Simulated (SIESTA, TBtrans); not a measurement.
# Transport through two Pd(100) faces with their outer planes 2.6 Å apart, first of a series, part 2 of 2

How does the conductance change along a series of junctions, the first being two Pd(100) faces with their outer planes 2.6 Å apart? The current runs along the third cell vector; the first and last atoms are layers of the leads.

SIESTA 5.4.2 and TBtrans 5.4.2; PBE, numerical atomic orbitals (DZP), PseudoDojo norm-conserving files converted to PSML; Green functions with half-infinite leads (the session's first sound run).

So far, conductance (G₀): step 4 (T(E) at 0 V, case gap 2.6 Å) 0.950; step 6 (another cell, case gap 3.1 Å) 0.582; step 8 (another cell, case gap 3.6 Å) 0.384; step 10 (another cell, case gap 4.1 Å) 0.229.

In doubt: a PseudoDojo file used here is known to give poor structures and forces (steps 4, 6, 8, 10, 11, 12, 13, 14), which bears on pressures, cells, forces and phonons.

### Step 11. Self-consistent junction, 0 V, case gap 4.6 Å

This step: PBE, numerical atomic orbitals (DZP), PseudoDojo norm-conserving files converted to PSML; periodic run of the junction (SIESTA 5.4.2).

Changed here: gap 4.6 Å.

DEV.fdf

```
SystemLabel DEV
NumberOfAtoms 12
NumberOfSpecies 1
%block ChemicalSpeciesLabel
  1 46 Pd
%endblock ChemicalSpeciesLabel
LatticeConstant 1.0 Ang
%block LatticeVectors
  2.786001 0.000000 0.000000
  0.000000 2.786001 0.000000
  0.000000 0.000000 26.270000
%endblock LatticeVectors
AtomicCoordinatesFormat Ang
%block AtomicCoordinatesAndAtomicSpecies
  0.000000 0.000000 0.985000 1
  1.393000 1.393000 2.955000 1
  0.000000 0.000000 4.925000 1
  1.393000 1.393000 6.895000 1
  0.000000 0.000000 8.865000 1
  1.393000 1.393000 10.835000 1
  0.000000 0.000000 15.435000 1
  1.393000 1.393000 17.405000 1
  0.000000 0.000000 19.375000 1
  1.393000 1.393000 21.345000 1
  0.000000 0.000000 23.315000 1
  1.393000 1.393000 25.285000 1
%endblock AtomicCoordinatesAndAtomicSpecies
XC.Functional GGA
XC.Authors PBE
PAO.BasisSize DZP
PAO.EnergyShift 0.01 Ry
PAO.SplitNorm 0.15
Mesh.Cutoff 300 Ry
ElectronicTemperature 300 K
Spin non-polarized
MaxSCFIterations 200
SCF.MustConverge true
SCF.DM.Tolerance 0.0001
SCF.H.Tolerance 0.001 eV
SCF.Mixer.Method Pulay
SCF.Mixer.Weight 0.05
SCF.Mixer.History 10
WriteMullikenPop 1
%block kgrid.MonkhorstPack
  10 0 0 0.0
  0 10 0 0.0
  0 0 2 0.0
%endblock kgrid.MonkhorstPack
%block TS.Elecs
  Left
  Right
%endblock TS.Elecs
%block TS.Elec.Left
  HS ELEC.TSHS
  DM-init bulk
  chemical-potential Left
  semi-inf-direction -A3
  electrode-position 1
  bulk true
  Eta 0.0001 eV
  Out-of-core false
  tbt.Out-of-core false
%endblock TS.Elec.Left
%block TS.Elec.Right
  HS ELEC.TSHS
  DM-init bulk
  chemical-potential Right
  semi-inf-direction +A3
  electrode-position end -1
  bulk true
  Eta 0.0001 eV
  Out-of-core false
  tbt.Out-of-core false
%endblock TS.Elec.Right
%block TS.ChemPots
  Left
  Right
%endblock TS.ChemPots
%block TS.ChemPot.Left
  mu V/2
  contour.eq
    begin
      C-Left
      T-Left
    end
%endblock TS.ChemPot.Left
%block TS.Contour.C-Left
  part circle
  from -110.0 eV + V/2 to -10 kT + V/2
  points 40
  method g-legendre
%endblock TS.Contour.C-Left
%block TS.Contour.T-Left
  part tail
  from prev to inf
  points 10
  method g-fermi
%endblock TS.Contour.T-Left
%block TS.ChemPot.Right
  mu -V/2
  contour.eq
    begin
      C-Right
      T-Right
    end
%endblock TS.ChemPot.Right
%block TS.Contour.C-Right
  part circle
  from -110.0 eV - V/2 to -10 kT - V/2
  points 40
  method g-legendre
%endblock TS.Contour.C-Right
%block TS.Contour.T-Right
  part tail
  from prev to inf
  points 10
  method g-fermi
%endblock TS.Contour.T-Right
TS.Elecs.Neglect.Principal true
TS.Contours.Eq.Pole 2.5 eV
%block TS.Contours.nEq
  neq
%endblock TS.Contours.nEq
%block TS.Contour.nEq.neq
  part line
  from -|V|/2 - 5 kT to |V|/2 + 5 kT
  delta 0.02 eV
  method mid-rule
%endblock TS.Contour.nEq.neq
Diag.ParallelOverK true
SaveElectrostaticPotential true
DM.UseSaveDM true
SolutionMethod diagon
TS.HS.Save true
```

On the command line:

```console
$ OMP_NUM_THREADS=1 mpirun -n 4 siesta DEV.fdf > s4.scf0.out
```

Run time: 58 s. Hardware: 4 MPI ranks of Arm Neoverse V2, shared host; peak memory 0.86 GiB.

Counted from each run's Fermi level, the end layer's on-site energies lie 0.0059 eV from those of the bulk electrode, a small step on average.

### Step 12. Transmission at zero bias, case gap 4.6 Å

This step: PBE, numerical atomic orbitals (DZP), PseudoDojo norm-conserving files converted to PSML; Hamiltonian of the periodic cell between leads' self-energies (TBtrans 5.4.2).

TBT.fdf

```
TS.Voltage 0 eV
TBT.HS DEV.TSHS
%block TBT.k
  18 0 0 0.0
  0 18 0 0.0
  0 0 1 0.0
%endblock TBT.k
%block TBT.Contour.line
  from -1.02 eV to 1.02 eV
  delta 0.04 eV
  method mid-rule
%endblock TBT.Contour.line
TBT.T.Bulk true
TBT.DOS.Gf true
TBT.T.Eig 0
TBT.Elecs.Eta 0.0001 eV
%include DEV.fdf
```

On the command line:

```console
$ OMP_NUM_THREADS=1 mpirun -n 4 tbtrans TBT.fdf > s4.tbt0.out
```

The job ended after 83 s (4 MPI ranks; peak memory 0.22 GiB).

One spin. The transmission by energy, zero at the Fermi level:

```csv
energy (eV),transmission
-1.000,0.111
-0.920,0.151
-0.880,0.136
-0.800,0.150
-0.720,0.193
-0.640,0.195
-0.600,0.185
-0.560,0.196
-0.520,0.182
-0.480,0.192
-0.440,0.169
-0.360,0.190
-0.320,0.158
-0.240,0.151
-0.160,0.143
-0.120,0.135
-0.040,0.119
0.000,0.107
0.040,0.116
0.120,0.107
0.160,0.105
0.240,0.104
0.320,0.103
0.360,0.103
0.440,0.103
0.520,0.103
0.600,0.105
0.640,0.106
0.720,0.109
0.800,0.111
0.880,0.114
0.920,0.116
1.000,0.119
```

The conductance is 0.113 G0, 0.12 times that of the case gap 2.6 Å. Per area that is a resistance of 0.00883 Ω µm², or 8.22 fΩ m² once the contact resistance of the lead's 1.640 channels (thermal mean) is taken off.

### Step 13. Self-consistent junction, 0 V, case gap 5.2 Å

This step: PBE, numerical atomic orbitals (DZP), PseudoDojo norm-conserving files converted to PSML; periodic run of the junction (SIESTA 5.4.2).

Changed here: gap 5.2 Å.

Edit DEV.fdf of step 11 so:

```diff
@@ -10,3 +10,3 @@
   0.000000 2.786001 0.000000
-  0.000000 0.000000 26.270000
+  0.000000 0.000000 26.870000
 %endblock LatticeVectors
@@ -20,8 +20,8 @@
   1.393000 1.393000 10.835000 1
-  0.000000 0.000000 15.435000 1
-  1.393000 1.393000 17.405000 1
-  0.000000 0.000000 19.375000 1
-  1.393000 1.393000 21.345000 1
-  0.000000 0.000000 23.315000 1
-  1.393000 1.393000 25.285000 1
+  0.000000 0.000000 16.035000 1
+  1.393000 1.393000 18.005000 1
+  0.000000 0.000000 19.975000 1
+  1.393000 1.393000 21.945000 1
+  0.000000 0.000000 23.915000 1
+  1.393000 1.393000 25.885000 1
 %endblock AtomicCoordinatesAndAtomicSpecies
```

On the command line:

```console
$ OMP_NUM_THREADS=1 mpirun -n 4 siesta DEV.fdf > s5.scf0.out
```

Elapsed: 61 s, on 4 MPI ranks; peak memory 0.86 GiB.

Counted from each run's Fermi level, the end layer's on-site energies lie 0.0072 eV from those of the bulk electrode, a small step on average.

### Step 14. T(E) at 0 V, case gap 5.2 Å

This step: PBE, numerical atomic orbitals (DZP), PseudoDojo norm-conserving files converted to PSML; Hamiltonian of the periodic cell between leads' self-energies (TBtrans 5.4.2).

TBT.fdf is that of step 12.

On the command line:

```console
$ OMP_NUM_THREADS=1 mpirun -n 4 tbtrans TBT.fdf > s5.tbt0.out
```

It took 83 s on 4 MPI ranks; peak memory 0.23 GiB.

One spin. The transmission by energy, zero at the Fermi level:

```csv
energy (eV),transmission
-1.000,0.0362
-0.920,0.0595
-0.880,0.0527
-0.800,0.0584
-0.760,0.0718
-0.720,0.0619
-0.680,0.0956
-0.640,0.0686
-0.600,0.0709
-0.560,0.0742
-0.520,0.0687
-0.480,0.0806
-0.440,0.0586
-0.360,0.0806
-0.320,0.0541
-0.240,0.0547
-0.160,0.0508
-0.120,0.0483
-0.040,0.0437
0.000,0.0404
0.040,0.0441
0.120,0.0398
0.160,0.0392
0.240,0.0387
0.320,0.0387
0.360,0.0388
0.440,0.0393
0.520,0.0399
0.600,0.0412
0.640,0.0419
0.720,0.0435
0.800,0.0452
0.880,0.0471
0.920,0.0481
1.000,0.0503
```

The conductance is 0.0430 G0, 0.045 times that of the case gap 2.6 Å. Per area that is a resistance of 0.0233 Ω µm².

### Step 15. Comparing the runs

Results by setting:

```csv
case,conductance (G₀)
gap 2.6 Å,0.9498
gap 3.1 Å,0.5821
gap 3.6 Å,0.3837
gap 4.1 Å,0.2293
gap 4.6 Å,0.1135
gap 5.2 Å,0.04297
```

The runs together. Table of transmission by energy, zero at the Fermi level:

```csv
energy (eV),gap 2.6 Å,gap 3.1 Å,gap 3.6 Å,gap 4.1 Å,gap 4.6 Å,gap 5.2 Å
-1.000,1.26,0.721,0.436,0.241,0.111,0.0362
-0.920,1.17,0.688,0.427,0.277,0.151,0.0595
-0.800,1.17,0.690,0.424,0.265,0.150,0.0584
-0.720,1.27,0.746,0.500,0.312,0.193,0.0619
-0.600,1.41,0.844,0.579,0.359,0.185,0.0709
-0.560,1.43,0.897,0.610,0.392,0.196,0.0742
-0.520,1.46,0.918,0.619,0.362,0.182,0.0687
-0.480,1.53,0.969,0.638,0.379,0.192,0.0806
-0.400,1.52,0.955,0.637,0.367,0.172,0.0618
-0.320,1.49,0.906,0.577,0.327,0.158,0.0541
-0.280,1.57,0.952,0.597,0.334,0.157,0.0569
-0.200,1.49,0.918,0.583,0.329,0.153,0.0542
-0.120,1.39,0.802,0.503,0.287,0.135,0.0483
0.000,0.920,0.552,0.359,0.215,0.107,0.0404
0.120,0.716,0.516,0.363,0.217,0.107,0.0398
0.200,0.649,0.502,0.362,0.214,0.105,0.0389
0.320,0.568,0.490,0.358,0.211,0.103,0.0387
0.400,0.585,0.496,0.358,0.210,0.103,0.0390
0.480,0.605,0.508,0.360,0.210,0.103,0.0396
0.600,0.570,0.491,0.358,0.211,0.105,0.0412
0.720,0.614,0.513,0.367,0.215,0.109,0.0435
0.800,0.629,0.524,0.373,0.219,0.111,0.0452
0.880,0.639,0.533,0.379,0.223,0.114,0.0471
1.000,0.657,0.544,0.386,0.228,0.119,0.0503
```

### Step 16. The series

This step: conductance over a series of junctions (SIESTA post-processed).

The members are gathered to read the trend.

Table of conductance by gap:

```csv
gap (Å),"conductance (G0 = 2e²/h, a cell)"
2.60,0.950
3.10,0.582
3.60,0.384
4.10,0.229
4.60,0.113
5.20,0.0430
```

### Step 17. Summary of results

| Quantity | Value |
| --- | --- |
| conductance, gap 2.6 Å | 0.950 G₀ |
| conductance, gap 5.2 Å | 0.0430 G₀ |

The conductance goes from 0.950 to 0.0430 G0 as the gap goes from 2.6 to 5.2 Å, falling at every step. The slope over the last step, 1.62 per Å, answers to an apparent barrier (β/1.025)² of 2.5 eV; the slopes between members are 0.98, 0.83, 1.0, 1.4, 1.6 per Å, so the figure is rough. In the case gap 2.6 Å the junction passes 58 % of what the lead's channels allow. The geometry stands as built, unrelaxed; at zero bias the first case bears forces up to 1.1 eV/Å on atoms away from the electrode layers. In the case gap 5.2 Å T(E) doesn't run one way near the Fermi level; it lies from 0.040 to 0.052 within 0.08 eV. The transverse mesh and the energy step were not refined, so the conductance is not shown to be converged. Of the session's 20 records, 6 are not shown: repeated electrode runs and relaxations, cycles of the same form as earlier ones, some side tests of settings, or summaries that rest on unsound runs.

[Logs are printed without paths, hosts, clocks, repeated set-up lines and the standing remarks that a program may print on its own settings, such as how far it seeks lower states.]

[Hosts, paths, dates, database ids (printed as entryN), source tags and the programs' standing remarks are cut or masked in the printed files.]
